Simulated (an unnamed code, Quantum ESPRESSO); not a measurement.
# Band offsets of the BP/GaN(110) superlattice, 5 + 5 layers, a = 4.459 Å, part 2 of 7

Aim: valence and conduction offsets of the BP/GaN(110) superlattice, 5 + 5 layers, a = 4.459 Å from the line-up of mean potentials.

Quantum ESPRESSO 7.5; plane-wave DFT, LDA, GBRV ultrasoft pseudopotentials; cross-check by the unnamed code with PAW datasets.

So far. Step 3 (SCF with pw.x of bulk BP): The run needed 9 iterations to bring the estimated error under 1e-07 Ry.

## (4) Band structure of bulk BP

A bands run reads the converged density and follows the path given under K_POINTS.

File a.bands.in:

```
&control
  prefix = 'a.bands'
  outdir = './out'
  pseudo_dir = './pseudo'
  calculation = 'bands'
/
&system
  ibrav = 0
  nat = 4
  ntyp = 2
  ecutwfc = 40
  ecutrho = 200
  occupations = 'smearing'
  smearing = 'fd'
  degauss = 0.002
  nbnd = 16
/
&electrons
  conv_thr = 1e-07
  mixing_beta = 0.5
  electron_maxstep = 120
/
ATOMIC_SPECIES
  B   10.8100  b_lda_v1.4.uspp.F.UPF
  P   30.9738  p_lda_v1.5.uspp.F.UPF
CELL_PARAMETERS angstrom
  4.45900000000000 0.00000000000000 0.00000000000000
  0.00000000000000 3.15298913731081 0.00000000000000
  0.00000000000000 0.00000000000000 3.15298913731081
ATOMIC_POSITIONS crystal
  B   0.000000000000 0.000000000000 0.000000000000
  P   0.250000000000 0.500000000000 0.000000000000
  B   0.500000000000 0.500000000000 0.500000000000
  P   0.750000000000 0.000000000000 0.500000000000
K_POINTS crystal_b
6
  0.0000000000 0.0000000000 0.0000000000 20
  1.0000000000 0.0000000000 0.0000000000 1
  0.0000000000 0.0000000000 0.0000000000 20
  0.5000000000 0.0000000000 0.5000000000 1
  0.0000000000 0.0000000000 0.0000000000 20
  0.0000000000 0.5000000000 0.5000000000 1
```

Started as:

```
$ cp -r out/a.save out/a.bands.save
$ cp out/a.xml out/a.bands.xml
$ OMP_NUM_THREADS=1 mpirun -n 2 pw.x -nk 2 -in a.bands.in > a.bands.out
```

Log:

```text
[banner, memory and clock lines left out]
Program PWSCF v.7.5 starts

          URL

     Atomic positions and unit cell read from directory:
     ./out/a.bands.save/

     Found identity + ( -0.5000 -0.5000 -0.5000) symmetry
     This is a supercell, fractional translations are disabled
     Message from routine setup:
     using ibrav=0 with symmetry is DISCOURAGED, use correct ibrav instead

     G-vector sticks info

     bravais-lattice index     =            0
     lattice parameter (alat)  =       8.4263  a.u.
     unit-cell volume          =     299.1431 (a.u.)^3
     number of atoms/cell      =            4
     number of atomic types    =            2
     number of electrons       =        16.00
     number of Kohn-Sham states=           16
     kinetic-energy cutoff     =      40.0000  Ry
     charge density cutoff     =     200.0000  Ry
     Exchange-correlation=  SLA  PZ   NOGX NOGC
                           (   1   1   0   0   0   0   0)

     celldm(1)=   8.426289  celldm(2)=   0.000000  celldm(3)=   0.000000
     celldm(4)=   0.000000  celldm(5)=   0.000000  celldm(6)=   0.000000

     crystal axes: (cart. coord. in units of alat)
               a(1) = (   1.000000   0.000000   0.000000 )
               a(2) = (   0.000000   0.707107   0.000000 )
               a(3) = (   0.000000   0.000000   0.707107 )

     reciprocal axes: (cart. coord. in units 2 pi/alat)
               b(1) = (  1.000000  0.000000  0.000000 )
               b(2) = (  0.000000  1.414214  0.000000 )
               b(3) = (  0.000000  0.000000  1.414214 )

     PseudoPot. # 1 for B  read from file:
     ./pseudo/b_lda_v1.4.uspp.F.UPF
     Pseudo is Ultrasoft + core correction, Zval =  3.0
     Generated by new atomic code, or converted to UPF format
     Using radial grid of  781 points,  4 beta functions with:
                l(1) =   0
                l(2) =   0
                l(3) =   1
                l(4) =   1
     Q(r) pseudized with  8 coefficients,  rinner =    1.100   1.100   1.100

     PseudoPot. # 2 for P  read from file:
     ./pseudo/p_lda_v1.5.uspp.F.UPF
     Pseudo is Ultrasoft + core correction, Zval =  5.0
     Generated by new atomic code, or converted to UPF format
     Using radial grid of  903 points,  6 beta functions with:
                l(1) =   0
                l(2) =   0
                l(3) =   1
                l(4) =   1
                l(5) =   2
                l(6) =   2
     Q(r) pseudized with  8 coefficients,  rinner =    1.300   1.300   1.300
                                                       1.300   1.300

     atomic species   valence    mass     pseudopotential
     B                 3.00    10.81000     B ( 1.00)
     P                 5.00    30.97380     P ( 1.00)

      8 Sym. Ops. (no inversion) found

   Cartesian axes

     site n.     atom                  positions (alat units)
         1        B      tau(   1) = (   0.0000000   0.0000000   0.0000000  )
         2        P      tau(   2) = (   0.2500000   0.3535534   0.0000000  )
         3        B      tau(   3) = (   0.5000000   0.3535534   0.3535534  )
         4        P      tau(   4) = (   0.7500000   0.0000000   0.3535534  )

     number of k points=    63  Fermi-Dirac smearing, width (Ry)=  0.0020
                       cart. coord. in units 2pi/alat
        k(    1) = (   0.0000000   0.0000000   0.0000000), wk =   0.0317460
        k(    2) = (   0.0500000   0.0000000   0.0000000), wk =   0.0317460
        k(    3) = (   0.1000000   0.0000000   0.0000000), wk =   0.0317460
        k(    4) = (   0.1500000   0.0000000   0.0000000), wk =   0.0317460
        k(    5) = (   0.2000000   0.0000000   0.0000000), wk =   0.0317460
        k(    6) = (   0.2500000   0.0000000   0.0000000), wk =   0.0317460
        k(    7) = (   0.3000000   0.0000000   0.0000000), wk =   0.0317460
        k(    8) = (   0.3500000   0.0000000   0.0000000), wk =   0.0317460
        k(    9) = (   0.4000000   0.0000000   0.0000000), wk =   0.0317460
        k(   10) = (   0.4500000   0.0000000   0.0000000), wk =   0.0317460
        k(   11) = (   0.5000000   0.0000000   0.0000000), wk =   0.0317460
        k(   12) = (   0.5500000   0.0000000   0.0000000), wk =   0.0317460
        k(   13) = (   0.6000000   0.0000000   0.0000000), wk =   0.0317460
        k(   14) = (   0.6500000   0.0000000   0.0000000), wk =   0.0317460
        k(   15) = (   0.7000000   0.0000000   0.0000000), wk =   0.0317460
        k(   16) = (   0.7500000   0.0000000   0.0000000), wk =   0.0317460
        k(   17) = (   0.8000000   0.0000000   0.0000000), wk =   0.0317460
        k(   18) = (   0.8500000   0.0000000   0.0000000), wk =   0.0317460
        k(   19) = (   0.9000000   0.0000000   0.0000000), wk =   0.0317460
        k(   20) = (   0.9500000   0.0000000   0.0000000), wk =   0.0317460
        k(   21) = (   1.0000000   0.0000000   0.0000000), wk =   0.0317460
        k(   22) = (   0.0000000   0.0000000   0.0000000), wk =   0.0317460
        k(   23) = (   0.0250000   0.0000000   0.0353553), wk =   0.0317460
        k(   24) = (   0.0500000   0.0000000   0.0707107), wk =   0.0317460
        k(   25) = (   0.0750000   0.0000000   0.1060660), wk =   0.0317460
        k(   26) = (   0.1000000   0.0000000   0.1414214), wk =   0.0317460
        k(   27) = (   0.1250000   0.0000000   0.1767767), wk =   0.0317460
        k(   28) = (   0.1500000   0.0000000   0.2121320), wk =   0.0317460
        k(   29) = (   0.1750000   0.0000000   0.2474874), wk =   0.0317460
        k(   30) = (   0.2000000   0.0000000   0.2828427), wk =   0.0317460
        k(   31) = (   0.2250000   0.0000000   0.3181981), wk =   0.0317460
        k(   32) = (   0.2500000   0.0000000   0.3535534), wk =   0.0317460
        k(   33) = (   0.2750000   0.0000000   0.3889087), wk =   0.0317460
        k(   34) = (   0.3000000   0.0000000   0.4242641), wk =   0.0317460
        k(   35) = (   0.3250000   0.0000000   0.4596194), wk =   0.0317460
        k(   36) = (   0.3500000   0.0000000   0.4949747), wk =   0.0317460
        k(   37) = (   0.3750000   0.0000000   0.5303301), wk =   0.0317460
        k(   38) = (   0.4000000   0.0000000   0.5656854), wk =   0.0317460
        k(   39) = (   0.4250000   0.0000000   0.6010408), wk =   0.0317460
        k(   40) = (   0.4500000   0.0000000   0.6363961), wk =   0.0317460
        k(   41) = (   0.4750000   0.0000000   0.6717514), wk =   0.0317460
        k(   42) = (   0.5000000   0.0000000   0.7071068), wk =   0.0317460
        k(   43) = (   0.0000000   0.0000000   0.0000000), wk =   0.0317460
        k(   44) = (   0.0000000   0.0353553   0.0353553), wk =   0.0317460
        k(   45) = (   0.0000000   0.0707107   0.0707107), wk =   0.0317460
[...]
-5.9462  -1.4249   1.5619   4.8053   5.6050   8.4088   9.4321   9.4322
    11.1991  12.2991  13.6223  13.6223  13.6734  18.3644  21.2182  21.2183

          k = 0.1250 0.0000 0.1768 (  1275 PWs)   bands (ev):

    -5.8410  -1.5767   1.7874   4.5683   5.6957   7.8416   9.2938   9.2938
    11.3103  12.8330  13.7926  13.8118  13.8119  18.5883  20.8368  20.9850

          k = 0.1500 0.0000 0.2121 (  1281 PWs)   bands (ev):

    -5.7129  -1.7256   1.9834   4.3758   5.8053   7.2416   9.1476   9.1476
    11.4427  13.4306  13.8783  14.0062  14.0063  18.8316  20.3213  20.6272

          k = 0.1750 0.0000 0.2475 (  1279 PWs)   bands (ev):

    -5.5622  -1.8667   2.1059   4.2779   5.9330   6.6238   8.9995   8.9996
    11.5963  13.9329  14.0771  14.1912  14.1913  19.0790  19.7676  20.1085

          k = 0.2000 0.0000 0.2828 (  1276 PWs)   bands (ev):

    -5.3892  -1.9968   2.1161   4.3172   5.9986   6.0777   8.8541   8.8541
    11.7709  13.9619  14.3541  14.3542  14.7606  19.1934  19.3161  19.5561

          k = 0.2250 0.0000 0.3182 (  1276 PWs)   bands (ev):

    -5.1947  -2.1139   2.0143   4.4960   5.3735   6.2380   8.7145   8.7145
    11.9654  13.9716  14.4847  14.4847  15.4691  18.6129  18.9883  19.5290

          k = 0.2500 0.0000 0.3536 (  1274 PWs)   bands (ev):

    -4.9792  -2.2172   1.8370   4.7545   4.7790   6.4121   8.5831   8.5832
    12.1783  13.9676  14.5771  14.5772  16.1831  18.0375  18.4285  19.7057

          k = 0.2750 0.0000 0.3889 (  1268 PWs)   bands (ev):

    -4.7440  -2.3064   1.6228   4.1463   5.1272   6.5976   8.4617   8.4618
    12.4075  13.9547  14.6307  14.6307  16.8290  17.4764  17.9509  19.8375

          k = 0.3000 0.0000 0.4243 (  1269 PWs)   bands (ev):

    -4.4904  -2.3816   1.3980   3.5534   5.5131   6.7914   8.3515   8.3515
    12.6497  13.9365  14.6494  14.6495  16.9377  16.9488  18.0093  19.9218

          k = 0.3250 0.0000 0.4596 (  1259 PWs)   bands (ev):

    -4.2206  -2.4433   1.1785   2.9802   5.9180   6.9897   8.2531   8.2532
    12.9006  13.9160  14.6408  14.6409  16.4289  16.5096  18.6230  19.9630

          k = 0.3500 0.0000 0.4950 (  1254 PWs)   bands (ev):

    -3.9377  -2.4925   0.9742   2.4315   6.3272   7.1875   8.1673   8.1673
    13.1537  13.8951  14.6135  14.6136  15.9580  16.0031  19.2667  19.9705

          k = 0.3750 0.0000 0.5303 (  1259 PWs)   bands (ev):

    -3.6468  -2.5304   0.7918   1.9137   6.7268   7.3784   8.0942   8.0943
    13.3991  13.8755  14.5760  14.5761  15.5161  15.5332  19.7795  19.9561

          k = 0.4000 0.0000 0.5657 (  1263 PWs)   bands (ev):

    -3.3558  -2.5584   0.6361   1.4358   7.1013   7.5545   8.0343   8.0344
    13.6216  13.8582  14.5358  14.5358  15.0795  15.1639  19.9305  20.0417

          k = 0.4250 0.0000 0.6010 (  1261 PWs)   bands (ev):

    -3.0782  -2.5779   0.5110   1.0120   7.4317   7.7069   7.9876   7.9877
    13.7947  13.8441  14.4987  14.4987  14.7276  14.8603  19.9025  20.0640

          k = 0.4500 0.0000 0.6364 (  1261 PWs)   bands (ev):

    -2.8361  -2.5906   0.4195   0.6652   7.6953   7.8256   7.9542   7.9543
    13.8337  13.8740  14.4692  14.4692  14.5116  14.6330  19.8783  19.9781

          k = 0.4750 0.0000 0.6718 (  1256 PWs)   bands (ev):

    -2.6637  -2.5976   0.3636   0.4297   7.8674   7.9014   7.9342   7.9342
    13.8274  13.8516  14.4473  14.4503  14.4504  14.4918  19.8622  19.8910

          k = 0.5000 0.0000 0.7071 (  1256 PWs)   bands (ev):

    -2.5998  -2.5998   0.3448   0.3448   7.9275   7.9275   7.9275   7.9276
    13.8252  13.8252  14.4438  14.4438  14.4439  14.4439  19.8566  19.8566

          k = 0.0000 0.0000 0.0000 (  1245 PWs)   bands (ev):

    -6.1341  -1.0296   0.9798   5.4417   5.4417   9.7388   9.7389   9.7389
    10.9433  11.2411  13.1984  13.1985  13.1985  17.9105  21.3816  21.9367

          k = 0.0000 0.0354 0.0354 (  1261 PWs)   bands (ev):

    -6.1184  -1.0225   0.9905   5.3939   5.3948   9.6651   9.6652   9.6885
    11.0204  11.3266  13.1637  13.2892  13.2893  17.9494  21.4346  21.7538

          k = 0.0000 0.0707 0.0707 (  1267 PWs)   bands (ev):

    -6.0713  -1.0019   1.0225   5.2593   5.2637   9.4647   9.4648   9.5403
    11.2428  11.5740  13.0645  13.5409  13.5409  18.0461  21.3095  21.5950

          k = 0.0000 0.1061 0.1061 (  1273 PWs)   bands (ev):

    -5.9930  -0.9691   1.0746   5.0595   5.0716   9.1806   9.1807   9.3029
    11.5889  11.9607  12.9138  13.9098  13.9099  18.1320  20.8120  21.4026

          k = 0.0000 0.1414 0.1414 (  1265 PWs)   bands (ev):

    -5.8836  -0.9265   1.1447   4.8199   4.8466   8.8515   8.8516   8.9879
    12.0327  12.4606  12.7275  14.3568  14.3569  18.0721  20.4681  20.8645

          k = 0.0000 0.1768 0.1768 (  1271 PWs)   bands (ev):

    -5.7431  -0.8774   1.2295   4.5647   4.6139   8.5035   8.5036   8.6078
    12.5198  12.5492  13.0499  14.8548  14.8549  17.7421  20.2414  20.4335

          k = 0.0000 0.2121 0.2121 (  1271 PWs)   bands (ev):

    -5.5720  -0.8261   1.3238   4.3146   4.3948   8.1528   8.1529   8.1745
    12.3023  13.1155  13.7099  15.3867  15.3867  17.1933  19.5694  20.3367

          k = 0.0000 0.2475 0.2475 (  1283 PWs)   bands (ev):

    -5.3705  -0.7778   1.4194   4.0886   4.2061   7.6980   7.8096   7.8097
    12.0842  13.7061  14.4256  15.9411  15.9412  16.5499  18.8855  19.5005

          k = 0.0000 0.2828 0.2828 (  1287 PWs)   bands (ev):

    -5.1391  -0.7380   1.5049   3.9054   4.0611   7.1867   7.4803   7.4804
    11.8723  14.2824  15.1828  15.8867  16.5106  16.5106  18.2369  18.6401

          k = 0.0000 0.3182 0.3182 (  1289 PWs)   bands (ev):

    -4.8783  -0.7117   1.5657   3.7844   3.9698   6.6473   7.1693   7.1694
    11.6719  14.7621  15.2395  15.9563  17.0894  17.0895  17.7117  17.7998

          k = 0.0000 0.3536 0.3536 (  1280 PWs)   bands (ev):

    -4.5887  -0.7025   1.5880   3.7417   3.9387   6.0859   6.8795   6.8796
    11.4873  14.6259  14.9691  16.5109  17.2224  17.4892  17.6733  17.6733

          k = 0.0000 0.3889 0.3889 (  1284 PWs)   bands (ev):

    -4.2712  -0.7117   1.5657   3.7844   3.9698   5.5076   6.6132   6.6133
    11.3217  14.0555  14.7621  15.9563  17.7116  17.7998  18.2583  18.2584

          k = 0.0000 0.4243 0.4243 (  1282 PWs)   bands (ev):

    -3.9271  -0.7380   1.5049   3.9054   4.0611   4.9177   6.3718   6.3719
    11.1779  13.5333  14.2825  15.1828  18.2368  18.6401  18.8407  18.8408

          k = 0.0000 0.4596 0.4596 (  1282 PWs)   bands (ev):

    -3.5578  -0.7778   1.4194   4.0886   4.2060   4.3215   6.1567   6.1568
    11.0583  13.0617  13.7062  14.4257  18.8854  19.4160  19.4161  19.5005

          k = 0.0000 0.4950 0.4950 (  1282 PWs)   bands (ev):

    -3.1658  -0.8261   1.3237   3.7246   4.3146   4.3947   5.9687   5.9688
    10.9648  12.6414  13.1156  13.7100  19.5694  19.9784  19.9784  20.3366

          k = 0.0000 0.5303 0.5303 (  1274 PWs)   bands (ev):

    -2.7543  -0.8773   1.2295   3.1338   4.5647   4.6138   5.8087   5.8088
    10.8990  12.2721  12.5493  13.0499  20.2413  20.5191  20.5191  21.0860

          k = 0.0000 0.5657 0.5657 (  1280 PWs)   bands (ev):

    -2.3295  -0.9264   1.1447   2.5579   4.8199   4.8465   5.6770   5.6771
    10.8623  11.9532  12.0328  12.4606  20.8645  21.0249  21.0250  21.6443

          k = 0.0000 0.6010 0.6010 (  1292 PWs)   bands (ev):

    -1.9022  -0.9691   1.0746   2.0105   5.0595   5.0716   5.5742   5.5743
    10.8550  11.5890  11.6841  11.9608  21.4026  21.4759  21.4759  21.9553

          k = 0.0000 0.6364 0.6364 (  1278 PWs)   bands (ev):

    -1.4962  -1.0019   1.0225   1.5172   5.2593   5.2636   5.5006   5.5007
    10.8760  11.2429  11.4660  11.5740  21.8196  21.8426  21.8426  22.0975

          k = 0.0000 0.6718 0.6718 (  1272 PWs)   bands (ev):

    -1.1674  -1.0225   0.9905   1.1354   5.3939   5.3947   5.4563   5.4564
    10.9167  11.0205  11.3072  11.3266  22.0838  22.0874  22.0874  22.1576

          k = 0.0000 0.7071 0.7071 (  1272 PWs)   bands (ev):

    -1.0295  -1.0295   0.9797   0.9797   5.4416   5.4416   5.4417   5.4417
    10.9434  10.9434  11.2411  11.2411  22.1742  22.1742  22.1743  22.1743

     XML data file, pseudopotentials, collected wavefunctions

```

Numbers from this step:

- valence top, on the run's zero: 9.739 eV
- conduction bottom, on the run's zero: 10.85 eV
- gap by band count: 1.116 eV

Band numbers count within the set of bands kept for display; the cell holds two formula units, so the X point along 001 folds onto the zone centre. The electronic bands at the labelled points (eV, zero at the Fermi level, which the smearing puts inside the gap; v1 is the highest filled band, c1 the lowest empty one):

```tsv
point	v4	v3	v2	v1	c1	c2	c3	c4
L	-2.38	-2.38	-2.38	-2.38	3.52	3.52	4.14	4.14
halfway	-5.53	-3.89	-1.72	-1.72	1.87	3.66	4.27	4.27
Γ	-4.86	-0.57	-0.57	-0.57	0.64	0.94	2.89	2.89
halfway	-6.37	-4.22	-3.43	-3.43	1.18	4.32	4.66	6.21
X	-4.86	-4.86	-4.86	-4.86	0.64	0.64	0.94	0.94
```

## (5) Electrostatic potential of bulk BP

plot_num = 11 writes the bare and Hartree potential, whose mean serves as the common reference.

File a.pot.in:

```
&inputpp
  prefix = 'a'
  outdir = './out'
  filplot = 'a.pot.dat'
  plot_num = 11
/
```

Started as:

```
$ OMP_NUM_THREADS=1 mpirun -n 2 pp.x -in a.pot.in > a.pot.out
```

Log:

```text
[banner, memory and clock lines left out]
Program POST-PROC v.7.5 starts

          URL

     ./out/a.save/

     IMPORTANT: XC functional enforced from input :
     Exchange-correlation= PZ
                           (   1   1   0   0   0   0   0)
     Any further DFT definition will be discarded
     Please, verify this is what you really want

     Calling punch_plot, plot_num =  11
     Writing data to file  a.pot.dat
     Message from routine chdens:
     namelist plot not found or invalid, exiting
```

Electrostatic potential energy of an electron; zero at the Fermi level, which the smearing puts inside the gap. The potential energy, planar mean by z:

```tsv
z (Å)	potential energy, planar mean (eV)
0.00	-14.2
0.12	-13.6
0.23	-12.0
0.35	-9.60
0.47	-7.09
0.58	-5.04
0.70	-3.86
0.82	-3.63
0.93	-4.33
1.05	-5.97
1.17	-8.33
1.28	-10.8
1.40	-12.9
1.52	-14.1
1.63	-14.1
1.75	-12.9
1.87	-10.8
1.99	-8.33
2.10	-5.97
2.22	-4.33
2.34	-3.63
2.45	-3.86
2.57	-5.04
2.69	-7.09
2.80	-9.60
2.92	-12.0
3.04	-13.6
```

## (6) Macroscopic average of bulk BP

average.x takes the planar mean and smooths it over a window of one repeat.

File a.avg.in:

```
1
a.pot.dat
1.0
40
3
5.9582859434
```

Started as:

```
$ OMP_NUM_THREADS=1 average.x < a.avg.in > a.avg.out
```

Log:

```text
[banner, memory and clock lines left out]
Program AVERAGE v.7.5 starts

          URL

     Reading header from file  a.pot.dat
     Reading data from file  a.pot.dat
     Output written to file avg.dat

[...]
```

This step gave:

- average.x's running mean over the crystal, on the run's own zero: 1.540 eV
- mean potential by an exact Fourier window over the crystal, on the run's own zero: 1.540 eV

Electrostatic potential energy of an electron; zero at the Fermi level, which the smearing puts inside the gap; window 3.1530 Å. The potential energy, running mean by z:

z (Å), potential energy, running mean (eV) and a bar from the least value:
```
     0.00      -8.63 ##############################
     0.08      -8.63 #############################
     0.16      -8.65 ###########################
     0.24      -8.69 #######################
     0.32      -8.73 ###################
     0.39      -8.77 ##############
     0.47      -8.81 ##########
     0.55      -8.85 #####
     0.63      -8.88 ##
     0.71      -8.89 #
     0.87      -8.89 #
     0.95      -8.88 ##
     1.02      -8.85 #####
     1.10      -8.81 ##########
     1.18      -8.77 ##############
     1.26      -8.73 ###################
     1.34      -8.69 #######################
     1.42      -8.65 ###########################
     1.50      -8.63 #############################
     1.58      -8.63 ##############################
     1.66      -8.63 #############################
     1.73      -8.65 ###########################
     1.81      -8.69 #######################
     1.89      -8.73 ###################
     1.97      -8.77 ##############
     2.05      -8.81 ##########
     2.13      -8.85 #####
     2.21      -8.88 ##
     2.36      -8.90 
     2.44      -8.89 #
     2.52      -8.88 ##
     2.60      -8.85 #####
     2.68      -8.81 ##########
     2.76      -8.77 ##############
     2.84      -8.73 ###################
     2.92      -8.69 #######################
     3.00      -8.65 ###########################
     3.07      -8.63 #############################
```

In a crystal the running mean should be flat; that of average.x keeps a ripple of 0.27 eV. The line-up therefore uses an exact Fourier window on the same potential.

[end of part 2 of 7]

[Logs are printed without paths, hosts, clocks, repeated set-up lines and the standing remarks that a program may print on its own settings, such as how far it seeks lower states.]

[Hosts, paths, dates, database ids (printed as entryN), source tags and the programs' standing remarks are cut or masked in the printed files.]

[Maps of the electrostatic potential energy from the unnamed code leave out the sawtooth potential of an applied field or a dipole correction, so their vacuum need not be flat; planar profiles and work functions include it.]
